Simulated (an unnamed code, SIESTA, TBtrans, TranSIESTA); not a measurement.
# Green-function transport: Zr chain with an S atom on top of one atom, part 3 of 4

Which level of theory is enough for the transmission of Zr chain with an S atom on top of one atom? The current runs along the third cell vector; the first and last atoms are layers of the leads.

SIESTA 5.4.2, TranSIESTA 5.4.2, TBtrans 5.4.2 and the unnamed code; PBE, numerical atomic orbitals (DZP), PseudoDojo norm-conserving files converted to PSML; other levels are named step by step (the session's first sound run).

So far, transmission at the Fermi level: step 4 (T(E) at 0 V, case PBE, DZP) 2.96; step 7 (case basis TZP) 2.88. Also open channels of the lead: step 4 5.93.

## (8) Self-consistent junction, 0 V, case energy shift 0.02 Ry

This step: PBE, numerical atomic orbitals (DZP), PseudoDojo norm-conserving files converted to PSML; open system by non-equilibrium Green functions (TranSIESTA 5.4.2).

Changed here: energy shift 0.02 Ry. The energy shift sets how far the orbitals reach: a smaller one gives longer tails, which matter for tunnelling. The electrode was run again at this level first.

DEV.fdf

```
SystemLabel DEV
NumberOfAtoms 12
NumberOfSpecies 2
%block ChemicalSpeciesLabel
  1 40 Zr
  2 16 S
%endblock ChemicalSpeciesLabel
LatticeConstant 1.0 Ang
%block LatticeVectors
  9.000000 0.000000 0.000000
  0.000000 9.000000 0.000000
  0.000000 0.000000 28.600000
%endblock LatticeVectors
AtomicCoordinatesFormat Ang
%block AtomicCoordinatesAndAtomicSpecies
  4.500000 4.500000 1.300000 1
  4.500000 4.500000 3.900000 1
  4.500000 4.500000 6.500000 1
  4.500000 4.500000 9.100000 1
  4.500000 4.500000 11.700000 1
  4.500000 4.500000 14.300000 1
  6.587500 4.500000 14.300000 2
  4.500000 4.500000 16.900000 1
  4.500000 4.500000 19.500000 1
  4.500000 4.500000 22.100000 1
  4.500000 4.500000 24.700000 1
  4.500000 4.500000 27.300000 1
%endblock AtomicCoordinatesAndAtomicSpecies
XC.Functional GGA
XC.Authors PBE
PAO.BasisSize DZP
PAO.EnergyShift 0.02 Ry
PAO.SplitNorm 0.15
Mesh.Cutoff 300 Ry
ElectronicTemperature 300 K
Spin non-polarized
MaxSCFIterations 200
SCF.MustConverge true
SCF.DM.Tolerance 0.002
SCF.H.Tolerance 0.03 eV
TS.SCF.DM.Tolerance 0.0001
TS.SCF.H.Tolerance 2.205e-04 Ry
SCF.Mixer.Method Pulay
SCF.Mixer.Weight 0.1
SCF.Mixer.History 10
WriteMullikenPop 1
%block kgrid.MonkhorstPack
  1 0 0 0.0
  0 1 0 0.0
  0 0 6 0.0
%endblock kgrid.MonkhorstPack
%block TS.Elecs
  Left
  Right
%endblock TS.Elecs
%block TS.Elec.Left
  HS ELEC.TSHS
  chemical-potential Left
  semi-inf-direction -A3
  electrode-position 1
  bulk true
  Eta 0.0001 eV
  Out-of-core true
  tbt.Out-of-core false
%endblock TS.Elec.Left
%block TS.Elec.Right
  HS ELEC.TSHS
  chemical-potential Right
  semi-inf-direction +A3
  electrode-position end -1
  bulk true
  Eta 0.0001 eV
  Out-of-core true
  tbt.Out-of-core false
%endblock TS.Elec.Right
%block TS.ChemPots
  Left
  Right
%endblock TS.ChemPots
%block TS.ChemPot.Left
  mu V/2
  contour.eq
    begin
      C-Left
      T-Left
    end
%endblock TS.ChemPot.Left
%block TS.Contour.C-Left
  part circle
  from -70.0 eV + V/2 to -10 kT + V/2
  points 40
  method g-legendre
%endblock TS.Contour.C-Left
%block TS.Contour.T-Left
  part tail
  from prev to inf
  points 10
  method g-fermi
%endblock TS.Contour.T-Left
%block TS.ChemPot.Right
  mu -V/2
  contour.eq
    begin
      C-Right
      T-Right
    end
%endblock TS.ChemPot.Right
%block TS.Contour.C-Right
  part circle
  from -70.0 eV - V/2 to -10 kT - V/2
  points 40
  method g-legendre
%endblock TS.Contour.C-Right
%block TS.Contour.T-Right
  part tail
  from prev to inf
  points 10
  method g-fermi
%endblock TS.Contour.T-Right
TS.Elecs.Neglect.Principal true
TS.Contours.Eq.Pole 2.5 eV
%block TS.Contours.nEq
  neq
%endblock TS.Contours.nEq
%block TS.Contour.nEq.neq
  part line
  from -|V|/2 - 5 kT to |V|/2 + 5 kT
  delta 0.02 eV
  method mid-rule
%endblock TS.Contour.nEq.neq
SaveElectrostaticPotential true
DM.UseSaveDM true
SolutionMethod transiesta
TS.Voltage 0 eV
TS.SCF.dQ.Converge false
TS.Contours.nEq.Eta 0.005 eV
```

Started as:

```
$ OMP_NUM_THREADS=1 mpirun -n 2 siesta DEV.fdf > short.scf0.out
```

Output:

```text
[...]
initatomlists: Number of atoms, orbitals, and projectors:     12   222   216
siesta: k-grid: Number of k-points = 4
ts: Voltage                                         =    0.0000 Volts
Attempting to read DM, EDM from TSDE file... Failed...
Attempting to read DM from file... Failed...
InitMesh: MESH = 96 x 96 x 300 = 2764800
[...]
iscf     Eharris(eV)        E_KS(eV)     FreeEng(eV)     dDmax    Ef(eV) dHmax(eV)
[...]
ts-scf:    7   -18630.197520   -18630.104619   -18630.104619  0.002598 -2.355674  0.006088
[...]
ts-q:    65.121    35.082     0.893    35.082     0.893  0.955E-02
ts-scf:   10   -18630.114895   -18630.112061   -18630.112061  0.000073 -2.355674  0.001068
[...]
SCF Convergence by DM+H criterion
max |DM_out - DM_in|         :     0.0000732976
max |H_out - H_in|      (eV) :     0.0010683233
     Q(TS) - Q(dev)          :     0.0095508287
SCF cycle converged after 10 iterations
Total charge                  [Q]  :    138.00955
Excess charge                [dQ]  :  9.55083E-03
siesta:         Total =  -15388.417104
siesta:         Fermi =      -2.355674
dhscf: Vacuum level (max, mean) =    0.398944   -0.161661 eV
Job completed
```

The open region is not held to a fixed charge; it ends 0.0095 electron over neutrality, which is small. The largest force on an atom between the electrode layers and over 3 Å from them is 5.6 eV/Å, so this geometry lies far from its minimum at this level.

## (9) Transmission at zero bias, case energy shift 0.02 Ry

This step: PBE, numerical atomic orbitals (DZP), PseudoDojo norm-conserving files converted to PSML; open system by non-equilibrium Green functions (TBtrans 5.4.2).

TBT.fdf

```
TS.Voltage 0 eV
%block TBT.k
  1 0 0 0.0
  0 1 0 0.0
  0 0 1 0.0
%endblock TBT.k
%block TBT.Contour.line
  from -2.0125 eV to 2.0125 eV
  delta 0.025 eV
  method mid-rule
%endblock TBT.Contour.line
TBT.T.Bulk true
TBT.DOS.Gf true
TBT.T.Eig 3
TBT.Elecs.Eta 0.0001 eV
TBT.DOS.A true
TBT.Current.Orb true
%include DEV.fdf
```

Started as:

```
$ OMP_NUM_THREADS=1 mpirun -n 2 tbtrans TBT.fdf > short.tbt0.out
```

Output:

```text
[set-up: chosen lines alone; mixer, timer, moment and ruler lines and repeats of a warning are left out throughout]
                           *  WELCOME TO TBtrans  *
reinit: Reading from file TBT.fdf
reinit: System Label: DEV
tbt: Number of transport k-points = 1
tbt: Electronic temperature (reference)             =  300.0000 K
tbt: No applied bias
tbt:           >> Electrodes <<
tbt: >> Left
tbt:   Chemical shift                               =    0.000000 eV
tbt:   Electronic temperature                       =  300.000000 K
[...]
tbt:   Chemical shift                               =    0.000000 eV
tbt:   Electronic temperature                       =  300.000000 K
tbt:   Electrode self-energy imaginary Eta          =  0.1000E-03 eV
ts:              >> TBtrans contour <<
 Left principal cell is perfect!
 Right principal cell is perfect!
Region (6): [A]-device
  [ 4 -- 9 ]
  [ 1 -- 3 ]
  [ 4 -- 5 ]
  [ 10 -- 12 ]
  [ 8 -- 9 ]
Region (3): [TRI] device region
tbt: Estimated file size of DEV.TBT.nc: 5.755 MB
[...]
Currents (ensure entire Fermi function window):
Left -> Right, V [V] / I [A]:  0.00000     V /  0.00000     A
Left -> Right, V [V] / P [W]:  0.00000     V /  0.00000     W
```

One spin. The transmission by energy, zero at the Fermi level:

```csv
energy (eV),transmission
-2.000,0.886
-1.800,0.895
-1.600,0.965
-1.400,1.78
-1.200,1.90
-1.000,2.03
-0.800,2.09
-0.600,2.18
-0.400,2.29
-0.200,2.42
0.000,2.62
0.200,2.98
0.400,3.02
0.600,3.04
0.700,3.04
0.800,3.04
1.000,3.00
1.200,2.79
1.400,2.51
1.500,3.31
1.600,1.87
1.800,1.10
2.000,0.990
```

The conductance is 2.66 G0, 8.1 % under that of the case PBE, DZP.

## (10) The junction at zero bias, case periodic cell

This step: PBE, numerical atomic orbitals (DZP), PseudoDojo norm-conserving files converted to PSML; periodic run of the junction (SIESTA 5.4.2).

Changed here: periodic cell. A periodic run needs no contour and no self-energies in its cycle; at zero bias it agrees with the open one where the leads screen well.

DEV.fdf, as its differences from that of step 8:

```diff
@@ -31,3 +31,3 @@
 PAO.BasisSize DZP
-PAO.EnergyShift 0.02 Ry
+PAO.EnergyShift 0.01 Ry
 PAO.SplitNorm 0.15
@@ -38,6 +38,4 @@
 SCF.MustConverge true
-SCF.DM.Tolerance 0.002
-SCF.H.Tolerance 0.03 eV
-TS.SCF.DM.Tolerance 0.0001
-TS.SCF.H.Tolerance 2.205e-04 Ry
+SCF.DM.Tolerance 0.0001
+SCF.H.Tolerance 0.001 eV
 SCF.Mixer.Method Pulay
@@ -132,5 +130,3 @@
 DM.UseSaveDM true
-SolutionMethod transiesta
-TS.Voltage 0 eV
-TS.SCF.dQ.Converge false
-TS.Contours.nEq.Eta 0.005 eV
+SolutionMethod diagon
+TS.HS.Save true
```

Started as:

```
$ OMP_NUM_THREADS=1 mpirun -n 2 siesta DEV.fdf > periodic.scf0.out
```

Output:

```text
[...]
initatomlists: Number of atoms, orbitals, and projectors:     12   222   216
siesta: k-grid: Number of k-points = 4
Attempting to read DM from file... Failed...
InitMesh: MESH = 96 x 96 x 300 = 2764800
[...]
iscf     Eharris(eV)        E_KS(eV)     FreeEng(eV)     dDmax    Ef(eV) dHmax(eV)
[...]
scf:   20   -15400.035570   -15400.035489   -15400.141655  0.000797 -2.904637  0.012532
   scf:   21   -15400.035488   -15400.035492   -15400.141664  0.000388 -2.904568  0.001156
   scf:   22   -15400.035491   -15400.035492   -15400.141665  0.000141 -2.904548  0.001085
   scf:   23   -15400.035507   -15400.035499   -15400.141665  0.000067 -2.904472  0.001000
[...]
SCF Convergence by DM+H criterion
max |DM_out - DM_in|         :     0.0000670607
max |H_out - H_in|      (eV) :     0.0009995825
SCF cycle converged after 23 iterations
siesta:         Total =  -15400.035499
siesta:         Fermi =      -2.904472
dhscf: Vacuum level (max, mean) =    0.416252   -0.090335 eV
Job completed
```

Counted from each run's Fermi level, the end layer's on-site energies lie 0.0019 eV from those of the bulk electrode, a small step on average. The largest force on an atom between the electrode layers is 6.0 eV/Å, so this geometry lies far from its minimum at this level.

## (11) Transmission at zero bias, case periodic cell

This step: PBE, numerical atomic orbitals (DZP), PseudoDojo norm-conserving files converted to PSML; Hamiltonian of the periodic cell between leads' self-energies (TBtrans 5.4.2).

TBT.fdf, as its differences from that of step 9:

```diff
@@ -1,2 +1,3 @@
 TS.Voltage 0 eV
+TBT.HS DEV.TSHS
 %block TBT.k
```

Started as:

```
$ OMP_NUM_THREADS=1 mpirun -n 2 tbtrans TBT.fdf > periodic.tbt0.out
```

Output:

```text
[set-up: chosen lines alone; mixer, timer, moment and ruler lines and repeats of a warning are left out throughout]
                           *  WELCOME TO TBtrans  *
reinit: Reading from file TBT.fdf
reinit: System Label: DEV
tbt: Number of transport k-points = 1
tbt: Electronic temperature (reference)             =  300.0000 K
tbt: No applied bias
tbt:           >> Electrodes <<
tbt: >> Left
tbt:   Chemical shift                               =    0.000000 eV
tbt:   Electronic temperature                       =  300.000000 K
[...]
tbt: >> Right
tbt:   Chemical shift                               =    0.000000 eV
tbt:   Electronic temperature                       =  300.000000 K
tbt:   Electrode self-energy imaginary Eta          =  0.1000E-03 eV
ts:              >> TBtrans contour <<
 Left principal cell is perfect!
 Right principal cell is perfect!
Region (6): [A]-device
  [ 4 -- 9 ]
  [ 1 -- 3 ]
  [ 4 -- 6 ]
  [ 10 -- 12 ]
Region (3): [TRI] device region
tbt: Estimated file size of DEV.TBT.nc: 5.857 MB
[...]
Currents (ensure entire Fermi function window):
Left -> Right, V [V] / I [A]:  0.00000     V /  0.00000     A
Left -> Right, V [V] / P [W]:  0.00000     V /  0.00000     W
```

One spin. Transmission against energy, zero at the Fermi level:

energy (eV), transmission and a bar from the least value:
```
   -2.000       0.92 
   -1.900       0.92 
   -1.800       0.92 
   -1.700       0.92 
   -1.600       1.43 ######
   -1.500       1.82 ###########
   -1.400       1.85 ###########
   -1.300       1.88 ############
   -1.200       1.92 ############
   -1.100       1.97 #############
   -1.000       2.04 ##############
   -0.900       2.09 ##############
   -0.800       2.13 ###############
   -0.700       2.18 ###############
   -0.600       2.23 ################
   -0.500       2.29 #################
   -0.400       2.35 #################
   -0.300       2.42 ##################
   -0.200       2.50 ###################
   -0.100       2.60 #####################
    0.000       2.97 #########################
    0.025       3.08 ##########################
    0.100       3.06 ##########################
    0.200       3.04 ##########################
    0.300       3.04 ##########################
    0.400       3.05 ##########################
    0.500       3.06 ##########################
    0.600       3.06 ##########################
    0.700       3.06 ##########################
    0.800       3.06 ##########################
    0.900       3.05 ##########################
    1.000       3.03 ##########################
    1.100       2.97 #########################
    1.200       2.73 ######################
    1.300       2.36 ##################
    1.400       2.96 #########################
    1.475       3.38 ##############################
    1.500       3.23 ############################
    1.600       2.24 ################
    1.700       1.61 ########
    1.800       1.09 ##
    1.900       1.04 #
    2.000       1.00 #
```

The conductance is 2.90 G0, within 0.5 % of that of the case PBE, DZP.

## (12) Self-consistent junction, 0 V, case functional LDA

This step: LDA, numerical atomic orbitals (DZP), PseudoDojo norm-conserving files converted to PSML; open system by non-equilibrium Green functions (TranSIESTA 5.4.2).

Changed here: functional LDA. The functional moves the levels of the channel against the Fermi level. The electrode was run again at this level first.

DEV.fdf, as its differences from that of step 10:

```diff
@@ -28,4 +28,4 @@
 %endblock AtomicCoordinatesAndAtomicSpecies
-XC.Functional GGA
-XC.Authors PBE
+XC.Functional LDA
+XC.Authors PW92
 PAO.BasisSize DZP
@@ -38,4 +38,6 @@
 SCF.MustConverge true
-SCF.DM.Tolerance 0.0001
-SCF.H.Tolerance 0.001 eV
+SCF.DM.Tolerance 0.002
+SCF.H.Tolerance 0.03 eV
+TS.SCF.DM.Tolerance 0.0001
+TS.SCF.H.Tolerance 2.205e-04 Ry
 SCF.Mixer.Method Pulay
@@ -130,3 +132,5 @@
 DM.UseSaveDM true
-SolutionMethod diagon
-TS.HS.Save true
+SolutionMethod transiesta
+TS.Voltage 0 eV
+TS.SCF.dQ.Converge false
+TS.Contours.nEq.Eta 0.005 eV
```

Started as:

```
$ OMP_NUM_THREADS=1 mpirun -n 2 siesta DEV.fdf > lda.scf0.out
```

Output:

```text
[...]
initatomlists: Number of atoms, orbitals, and projectors:     12   222   216
siesta: k-grid: Number of k-points = 4
ts: Voltage                                         =    0.0000 Volts
Attempting to read DM, EDM from TSDE file... Failed...
Attempting to read DM from file... Failed...
InitMesh: MESH = 96 x 96 x 300 = 2764800
[...]
iscf     Eharris(eV)        E_KS(eV)     FreeEng(eV)     dDmax    Ef(eV) dHmax(eV)
[...]
ts-scf:    9   -18635.579801   -18635.574155   -18635.574155  0.000746 -3.205710  0.007042
[...]
ts-q:    65.022    34.998     0.987    34.998     0.987  0.542E-02
ts-scf:   12   -18635.564348   -18635.566526   -18635.566526  0.000065 -3.205710  0.000623
[...]
SCF Convergence by DM+H criterion
max |DM_out - DM_in|         :     0.0000645945
max |H_out - H_in|      (eV) :     0.0006234445
     Q(TS) - Q(dev)          :     0.0054172345
SCF cycle converged after 12 iterations
Total charge                  [Q]  :    138.00542
Excess charge                [dQ]  :  5.41723E-03
siesta:         Total =  -15415.342539
siesta:         Fermi =      -3.205710
dhscf: Vacuum level (max, mean) =    0.308212   -0.187473 eV
Job completed
```

The open region is not held to a fixed charge; it ends 0.0054 electron over neutrality, which is small. The largest force on an atom between the electrode layers and over 3 Å from them is 5.4 eV/Å, so this geometry lies far from its minimum at this level.

## (13) Transmission at zero bias, case functional LDA

This step: LDA, numerical atomic orbitals (DZP), PseudoDojo norm-conserving files converted to PSML; open system by non-equilibrium Green functions (TBtrans 5.4.2).

TBT.fdf, as its differences from that of step 11:

```diff
@@ -1,3 +1,2 @@
 TS.Voltage 0 eV
-TBT.HS DEV.TSHS
 %block TBT.k
```

Started as:

```
$ OMP_NUM_THREADS=1 mpirun -n 2 tbtrans TBT.fdf > lda.tbt0.out
```

Output:

```text
[set-up: chosen lines alone; mixer, timer, moment and ruler lines and repeats of a warning are left out throughout]
                           *  WELCOME TO TBtrans  *
reinit: Reading from file TBT.fdf
reinit: System Label: DEV
tbt: Number of transport k-points = 1
tbt: Electronic temperature (reference)             =  300.0000 K
tbt: No applied bias
tbt:           >> Electrodes <<
tbt: >> Left
tbt:   Chemical shift                               =    0.000000 eV
tbt:   Electronic temperature                       =  300.000000 K
[...]
tbt: >> Right
tbt:   Chemical shift                               =    0.000000 eV
tbt:   Electronic temperature                       =  300.000000 K
tbt:   Electrode self-energy imaginary Eta          =  0.1000E-03 eV
ts:              >> TBtrans contour <<
 Left principal cell is perfect!
 Right principal cell is perfect!
Region (6): [A]-device
  [ 4 -- 9 ]
  [ 1 -- 3 ]
  [ 4 -- 6 ]
  [ 10 -- 12 ]
Region (3): [TRI] device region
tbt: Estimated file size of DEV.TBT.nc: 5.857 MB
[...]
Currents (ensure entire Fermi function window):
Left -> Right, V [V] / I [A]:  0.00000     V /  0.00000     A
Left -> Right, V [V] / P [W]:  0.00000     V /  0.00000     W
```

One spin. Transmission against energy, zero at the Fermi level:

```csv
energy (eV),transmission
-2.000,0.931
-1.900,0.933
-1.800,0.932
-1.700,0.930
-1.600,0.925
-1.500,1.82
-1.400,1.86
-1.300,1.90
-1.200,1.94
-1.100,2.02
-1.000,2.07
-0.900,2.11
-0.800,2.16
-0.700,2.21
-0.600,2.27
-0.500,2.32
-0.400,2.38
-0.300,2.45
-0.200,2.52
-0.100,2.62
0.000,3.07
0.025,3.13
0.100,3.11
0.200,3.10
0.300,3.10
0.400,3.10
0.500,3.10
0.600,3.10
0.700,3.10
0.800,3.09
0.900,3.07
1.000,3.04
1.100,3.00
1.200,2.91
1.300,2.17
1.400,2.76
1.475,3.48
1.500,3.31
1.600,2.06
1.700,1.47
1.800,1.16
1.900,1.09
2.000,1.01
```

The conductance is 2.95 G0, 1.8 % over that of the case PBE, DZP.

## (14) The ladder of levels

This step: transmission of one junction over levels of basis, functional and code (SIESTA post-processed).

The levels are set side by side. They share one geometry, unless a row names other leads, so they differ by the settings that each row names.

Ladder, by row:

```csv
level,program,"T at E_F, sum over listed spins",conductance (G0),r.m.s. of T(E) from the first row
"PBE, DZP",TBtrans,2.959,2.9,0
basis TZP,TBtrans,2.883,2.877,0.03903
energy shift 0.02 Ry,TBtrans,2.624,2.664,0.1697
periodic cell,TBtrans,2.967,2.903,0.01097
functional LDA,TBtrans,3.074,2.952,0.1247
```

(Continued in part 4 of 4.)

[Logs are printed without paths, hosts, clocks, repeated set-up lines and the standing remarks that a program may print on its own settings, such as how far it seeks lower states.]

[Hosts, paths, dates, database ids (printed as entryN), source tags and the programs' standing remarks are cut or masked in the printed files.]

[The hand estimate by Mott's formula is printed only where it lies within 25 % of the full integral.]
